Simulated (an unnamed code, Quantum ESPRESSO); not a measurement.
# honeycomb InAs, 1 layer: response to a perpendicular field, part 2 of 6

Aim: how honeycomb InAs, 1 layer screens a field along its normal, and what the field does to its bands.

Quantum ESPRESSO 7.5; plane-wave DFT, vdW-DF-cx, GBRV ultrasoft pseudopotentials made under PBE; geometry and cross-check by the unnamed code with PAW datasets.

So far. Step 2 (Geometry from the unnamed code): Little changed from the start: no atom moved by 0.005 Å and no cell edge by 0.1 %.

## Step 3: Ground state: no field

The zero-field run is the reference. tefield and dipfield are on already, so that all runs share k-points and boundary.

Level of this step: plane-wave DFT, vdW-DF-cx, GBRV ultrasoft pseudopotentials made under PBE (Quantum ESPRESSO 7.5). input_dft overrides the functional of the files.

File f0.in:

```
&control
  prefix = 'f0'
  outdir = './out'
  pseudo_dir = './pseudo'
  calculation = 'scf'
  tprnfor = .true.
  tefield = .true.
  dipfield = .true.
/
&system
  ibrav = 0
  nat = 2
  ntyp = 2
  ecutwfc = 40
  ecutrho = 200
  input_dft = 'vdw-df-cx'
  occupations = 'smearing'
  smearing = 'fd'
  degauss = 0.004
  edir = 3
  emaxpos = 0.97
  eopreg = 0.04
  eamp = 0.0
/
&electrons
  conv_thr = 1e-09
  mixing_beta = 0.4
  electron_maxstep = 120
  mixing_mode = 'plain'
/
ATOMIC_SPECIES
  As  74.9216  as_pbe_v1.uspp.F.UPF
  In  114.8180  in_pbe_v1.4.uspp.F.UPF
CELL_PARAMETERS angstrom
  4.35999999999991 0.00000000000000 0.00000000000000
  -2.17999999999996 3.77587076050008 0.00000000000000
  0.00000000000000 0.00000000000000 17.66000000000000
ATOMIC_POSITIONS crystal
  As  0.666666666667 0.333333333333 0.481313703300
  In  0.333333333333 0.666666666667 0.518686296700
K_POINTS automatic
  6 6 1 0 0 0
```

Command:

```
> OMP_NUM_THREADS=1 mpirun -n 4 pw.x -nk 2 -in f0.in > f0.out
```

The program printed:

```text
Program PWSCF v.7.5 starts
[citation notice left out]

     Parallel version (MPI & OpenMP), running on       4 processor cores
     Number of MPI processes:                 4
     Threads/MPI process:                     1

     MPI processes distributed on     1 nodes
[...]
Current dimensions of program PWSCF are:
     Max number of different atomic species (ntypx) = 10
     Max number of k-points (npk) =  40000
     Max angular momentum in pseudopotentials (lmaxx) =  4
     Presently no symmetry can be used with electric field

     IMPORTANT: XC functional enforced from input :
     Exchange-correlation= VDW-DF-CX
                           (   1   4  27   0   1   0   0)
     Any further DFT definition will be discarded
     Please, verify this is what you really want

     K-points division:     npool     =       2
     R & G space division:  proc/nbgrp/npool/nimage =       2
     Subspace diagonalization in iterative solution of the eigenvalue problem:
     a serial algorithm will be used

     Parallelization info
     --------------------
     sticks:   dense  smooth     PW     G-vecs:    dense   smooth      PW
     Min         465     372    120                46911    33580    5908
     Max         466     373    121                46918    33599    5915
     Sum         931     745    241                93829    67179   11823

     Using Slab Decomposition

     bravais-lattice index     =            0
     lattice parameter (alat)  =       8.2392  a.u.
     unit-cell volume          =    1961.9634 (a.u.)^3
     number of atoms/cell      =            2
     number of atomic types    =            2
     number of electrons       =        18.00
     number of Kohn-Sham states=           13
     kinetic-energy cutoff     =      40.0000  Ry
     charge density cutoff     =     200.0000  Ry
     scf convergence threshold =      1.0E-09
     mixing beta               =       0.4000
     number of iterations used =            8  plain     mixing
     Exchange-correlation= VDW-DF-CX
                           (   1   4  27   0   1   0   0)

     celldm(1)=   8.239206  celldm(2)=   0.000000  celldm(3)=   0.000000
     celldm(4)=   0.000000  celldm(5)=   0.000000  celldm(6)=   0.000000

     crystal axes: (cart. coord. in units of alat)
               a(1) = (   1.000000   0.000000   0.000000 )
               a(2) = (  -0.500000   0.866025   0.000000 )
               a(3) = (   0.000000   0.000000   4.050459 )

     reciprocal axes: (cart. coord. in units 2 pi/alat)
               b(1) = (  1.000000  0.577350 -0.000000 )
               b(2) = (  0.000000  1.154701  0.000000 )
               b(3) = (  0.000000 -0.000000  0.246886 )

     PseudoPot. # 1 for As read from file:
     ./pseudo/as_pbe_v1.uspp.F.UPF
     Pseudo is Ultrasoft + core correction, Zval =  5.0
     Generated by new atomic code, or converted to UPF format
     Using radial grid of  875 points,  6 beta functions with:
                l(1) =   0
                l(2) =   0
                l(3) =   1
                l(4) =   1
                l(5) =   2
                l(6) =   2
     Q(r) pseudized with  8 coefficients,  rinner =    1.300   1.300   1.300
                                                       1.300   1.300

     PseudoPot. # 2 for In read from file:
     ./pseudo/in_pbe_v1.4.uspp.F.UPF
     Pseudo is Ultrasoft + core correction, Zval = 13.0
     Generated by new atomic code, or converted to UPF format
     Using radial grid of  889 points,  6 beta functions with:
                l(1) =   0
                l(2) =   0
                l(3) =   1
                l(4) =   1
                l(5) =   2
                l(6) =   2
     Q(r) pseudized with  6 coefficients,  rinner =    1.400   1.400   1.400
                                                       1.400   1.400

     atomic species   valence    mass     pseudopotential
     As                5.00    74.92160     As( 1.00)
     In               13.00   114.81800     In( 1.00)

     No symmetry found

   Cartesian axes

     site n.     atom                  positions (alat units)
         1        As     tau(   1) = (   0.5000000   0.2886751   1.9495413  )
         2        In     tau(   2) = (  -0.0000000   0.5773503   2.1009174  )

     number of k points=    20  Fermi-Dirac smearing, width (Ry)=  0.0040
                       cart. coord. in units 2pi/alat
        k(    1) = (   0.0000000   0.0000000   0.0000000), wk =   0.0555556
        k(    2) = (   0.0000000   0.1924501   0.0000000), wk =   0.1111111
        k(    3) = (   0.0000000   0.3849002   0.0000000), wk =   0.1111111
        k(    4) = (   0.0000000  -0.5773503   0.0000000), wk =   0.0555556
        k(    5) = (   0.1666667   0.0962250   0.0000000), wk =   0.1111111
        k(    6) = (   0.1666667   0.2886751   0.0000000), wk =   0.1111111
        k(    7) = (   0.1666667   0.4811252   0.0000000), wk =   0.1111111
        k(    8) = (   0.1666667  -0.4811252   0.0000000), wk =   0.1111111
        k(    9) = (   0.1666667  -0.2886751   0.0000000), wk =   0.1111111
        k(   10) = (   0.1666667  -0.0962250   0.0000000), wk =   0.1111111
[...]
k(   20) = (  -0.5000000  -0.8660254   0.0000000), wk =   0.0555556

     Dense  grid:    93829 G-vectors     FFT dimensions: (  40,  40, 160)

     Smooth grid:    67179 G-vectors     FFT dimensions: (  36,  36, 135)

     Initial potential from superposition of free atoms

     starting charge      16.4998, renormalised to      18.0000

     negative rho (up, down):  3.878E-04 0.000E+00

     %%%%%%%%%%%%%%%%%%%%%%%%%%%%%%%%%%%%%%%%%%%%%%%%%%%%%%%%%%%%%%%%%%%%%%%%
     %                                                                      %
     % You are using vdW-DF, which was implemented by the Thonhauser group. %
     % Please cite the following two papers that made this development      %
     % possible and the two reviews that describe the various versions:     %
     %                                                                      %
     %   T. Thonhauser et al., PRL 115, 136402 (2015).                      %
     %   T. Thonhauser et al., PRB 76, 125112 (2007).                       %
     %   K. Berland et al., Rep. Prog. Phys. 78, 066501 (2015).             %
     %   D.C. Langreth et al., J. Phys.: Condens. Matter 21, 084203 (2009). %
     %                                                                      %
[...]
Self-consistent Calculation

     iteration #  1     ecut=    40.00 Ry     beta= 0.40
     Davidson diagonalization with overlap
     ethr =  1.00E-02,  avg # of iterations =  8.8

     negative rho (up, down):  1.570E-04 0.000E+00

     Adding external electric field

     Computed dipole along edir(3) :
        Dipole                0.2234 Ry au,          0.5678 Debye
        Dipole field          0.0014 Ry au,

        Potential amp.       -0.0917 Ry
        Total length         32.0377 bohr

     total energy              =    -172.62587190 Ry
     estimated scf accuracy    <       2.60317181 Ry

     iteration #  2     ecut=    40.00 Ry     beta= 0.40
[...]
negative rho (up, down):  1.539E-04 0.000E+00

[...]
Dipole                0.0379 Ry au,          0.0964 Debye
[...]
total energy              =    -173.27643978 Ry
     estimated scf accuracy    <       0.03820253 Ry

     iteration #  3     ecut=    40.00 Ry     beta= 0.40
[...]
negative rho (up, down):  1.767E-04 0.000E+00

[...]
Dipole                0.1863 Ry au,          0.4735 Debye
[...]
total energy              =    -173.28072838 Ry
     estimated scf accuracy    <       0.01446742 Ry

     iteration #  4     ecut=    40.00 Ry     beta= 0.40
[...]
negative rho (up, down):  2.370E-04 0.000E+00

[...]
Dipole                0.1569 Ry au,          0.3989 Debye
[...]
total energy              =    -173.28177983 Ry
     estimated scf accuracy    <       0.00450221 Ry

     iteration #  5     ecut=    40.00 Ry     beta= 0.40
[...]
negative rho (up, down):  2.550E-04 0.000E+00

[...]
Dipole                0.1519 Ry au,          0.3862 Debye
[...]
total energy              =    -173.28215238 Ry
     estimated scf accuracy    <       0.00025921 Ry

     iteration #  6     ecut=    40.00 Ry     beta= 0.40
[...]
negative rho (up, down):  2.430E-04 0.000E+00

[...]
Dipole                0.1539 Ry au,          0.3913 Debye
[...]
total energy              =    -173.28223591 Ry
     estimated scf accuracy    <       0.00004283 Ry

     iteration #  7     ecut=    40.00 Ry     beta= 0.40
[...]
negative rho (up, down):  2.423E-04 0.000E+00

[...]
Dipole                0.1556 Ry au,          0.3954 Debye
[...]
total energy              =    -173.28224303 Ry
     estimated scf accuracy    <       0.00000342 Ry

     iteration #  8     ecut=    40.00 Ry     beta= 0.40
[...]
negative rho (up, down):  2.403E-04 0.000E+00

[...]
Dipole                0.1548 Ry au,          0.3934 Debye
[...]
total energy              =    -173.28224419 Ry
     estimated scf accuracy    <       0.00000052 Ry

     iteration #  9     ecut=    40.00 Ry     beta= 0.40
[...]
negative rho (up, down):  2.404E-04 0.000E+00

[...]
Dipole                0.1549 Ry au,          0.3936 Debye
[...]
total energy              =    -173.28224449 Ry
     estimated scf accuracy    <       0.00000016 Ry

     iteration # 10     ecut=    40.00 Ry     beta= 0.40
[...]
negative rho (up, down):  2.405E-04 0.000E+00

[...]
Dipole                0.1550 Ry au,          0.3939 Debye
[...]
total energy              =    -173.28224460 Ry
     estimated scf accuracy    <       0.00000001 Ry

     iteration # 11     ecut=    40.00 Ry     beta= 0.40
[...]
negative rho (up, down):  2.407E-04 0.000E+00

[...]
Dipole                0.1549 Ry au,          0.3938 Debye
[...]
total energy              =    -173.28224449 Ry
     estimated scf accuracy    <          2.1E-09 Ry

     iteration # 12     ecut=    40.00 Ry     beta= 0.40
[...]
negative rho (up, down):  2.411E-04 0.000E+00

[...]
Dipole                0.1549 Ry au,          0.3938 Debye
[...]
End of self-consistent calculation

          k = 0.0000 0.0000 0.0000 (  8377 PWs)   bands (ev):

   -17.0229 -16.9165 -16.9165 -16.8362 -16.8362 -13.3770  -5.2611  -2.9955
    -2.9955  -2.2645   0.0823   1.6723   1.8629

          k = 0.0000 0.1925 0.0000 (  8403 PWs)   bands (ev):

   -17.0202 -16.9243 -16.9111 -16.8400 -16.8288 -13.1738  -5.7235  -4.0996
    -3.3786  -0.9935   0.3068   1.5646   1.9545

          k = 0.0000 0.3849 0.0000 (  8358 PWs)   bands (ev):

   -17.0264 -16.9283 -16.9041 -16.8466 -16.8095 -12.6707  -7.2283  -3.9709
    -3.8342  -0.9342   0.0325   1.9440   2.7499

          k = 0.0000-0.5774 0.0000 (  8418 PWs)   bands (ev):

   -17.0349 -16.9259 -16.9022 -16.8496 -16.7983 -12.3355  -7.9956  -4.2157
    -3.4244  -1.2978  -0.2612   2.6551   3.3734

          k = 0.1667 0.0962 0.0000 (  8403 PWs)   bands (ev):

   -17.0202 -16.9243 -16.9111 -16.8400 -16.8288 -13.1738  -5.7235  -4.0996
    -3.3786  -0.9935   0.3068   1.5645   1.9545

          k = 0.1667 0.2887 0.0000 (  8372 PWs)   bands (ev):

   -17.0207 -16.9302 -16.9060 -16.8440 -16.8166 -12.8141  -6.7673  -4.1981
    -3.9226  -0.5389   0.8636   1.4345   2.2838

[...]
the Fermi energy is    -2.5939 ev

!    total energy              =    -173.28224456 Ry
     estimated scf accuracy    <          2.7E-11 Ry
     smearing contrib. (-TS)   =      -0.00000811 Ry
     internal energy E=F+TS    =    -173.28223645 Ry

     The total energy is F=E-TS. E is the sum of the following terms:
     one-electron contribution =    -352.30791276 Ry
     hartree contribution      =     182.13347186 Ry
     xc contribution           =     -68.77569667 Ry
     ewald contribution        =      65.66774737 Ry
     electric field correction =       0.00015375 Ry

     convergence has been achieved in  12 iterations

     negative rho (up, down):  2.411E-04 0.000E+00

     Forces acting on atoms (cartesian axes, Ry/au):

     atom    1 type  1   force =    -0.00000004    0.00000030    0.00083953
     atom    2 type  2   force =     0.00000004   -0.00000030   -0.00083953

     Total force =     0.001187     Total SCF correction =     0.000020

[...]
=------------------------------------------------------------------------------=
   JOB DONE.
=------------------------------------------------------------------------------=
[...]
[key lines of the parts left out:]
Dipole field          0.0010 Ry au,
```

Numbers from this step:

| Quantity | Value |
| --- | --- |
| free energy | -2357.6250 eV |
| energy at zero smearing | -2357.6250 eV |
| Fermi energy | -2.594 eV |
| dipole along the normal | 0.08199 e·Å |
| valence top, on the run's zero | -2.996 eV |
| conduction bottom, on the run's zero | -2.265 eV |
| gap by band count | 0.7310 eV |

The run needed 12 iterations to bring the estimated error under 1e-09 Ry; the largest force on any atom, held or free, is 0.02 eV/Å.

## Step 4: Potential by pp.x

plot_num = 11 writes the bare and Hartree potential. It leaves out exchange and correlation, which fade slowly, so it flattens close to the surface.

File f0.pot.in:

```
&inputpp
  prefix = 'f0'
  outdir = './out'
  filplot = 'f0.pot.dat'
  plot_num = 11
/
```

Command:

```
> OMP_NUM_THREADS=1 mpirun -n 4 pp.x -in f0.pot.in > f0.pot.out
```

This step gave:

| Property | Result |
| --- | --- |
| slope of the potential above | 1.43e-4 eV/Å |
| upper vacuum line continued to the top atoms, over the valence top | 4.666 eV |
| slope of the potential below | -5.10e-5 eV/Å |
| lower vacuum line continued to the bottom atoms, over the valence top | 5.567 eV |
| vacuum level at the upper face over the valence top of the mesh | 4.667 eV |
| vacuum level at the lower face over the valence top of the mesh | 5.568 eV |

The vacuum is flat to 0.1 meV/Å, so its level is well defined. Inside the slab the curve depends on the local part of the pseudopotentials; only the vacuum level has a meaning of its own.

(Part 2 of 6 ends here.)

[Logs are printed without paths, hosts, clocks, repeated set-up lines and the standing remarks that a program may print on its own settings, such as how far it seeks lower states.]

[Hosts, paths, dates, database ids (printed as entryN), source tags and the programs' standing remarks are cut or masked in the printed files.]

[Maps of the electrostatic potential energy from the unnamed code leave out the sawtooth potential of an applied field or a dipole correction, so their vacuum need not be flat; planar profiles and work functions include it.]
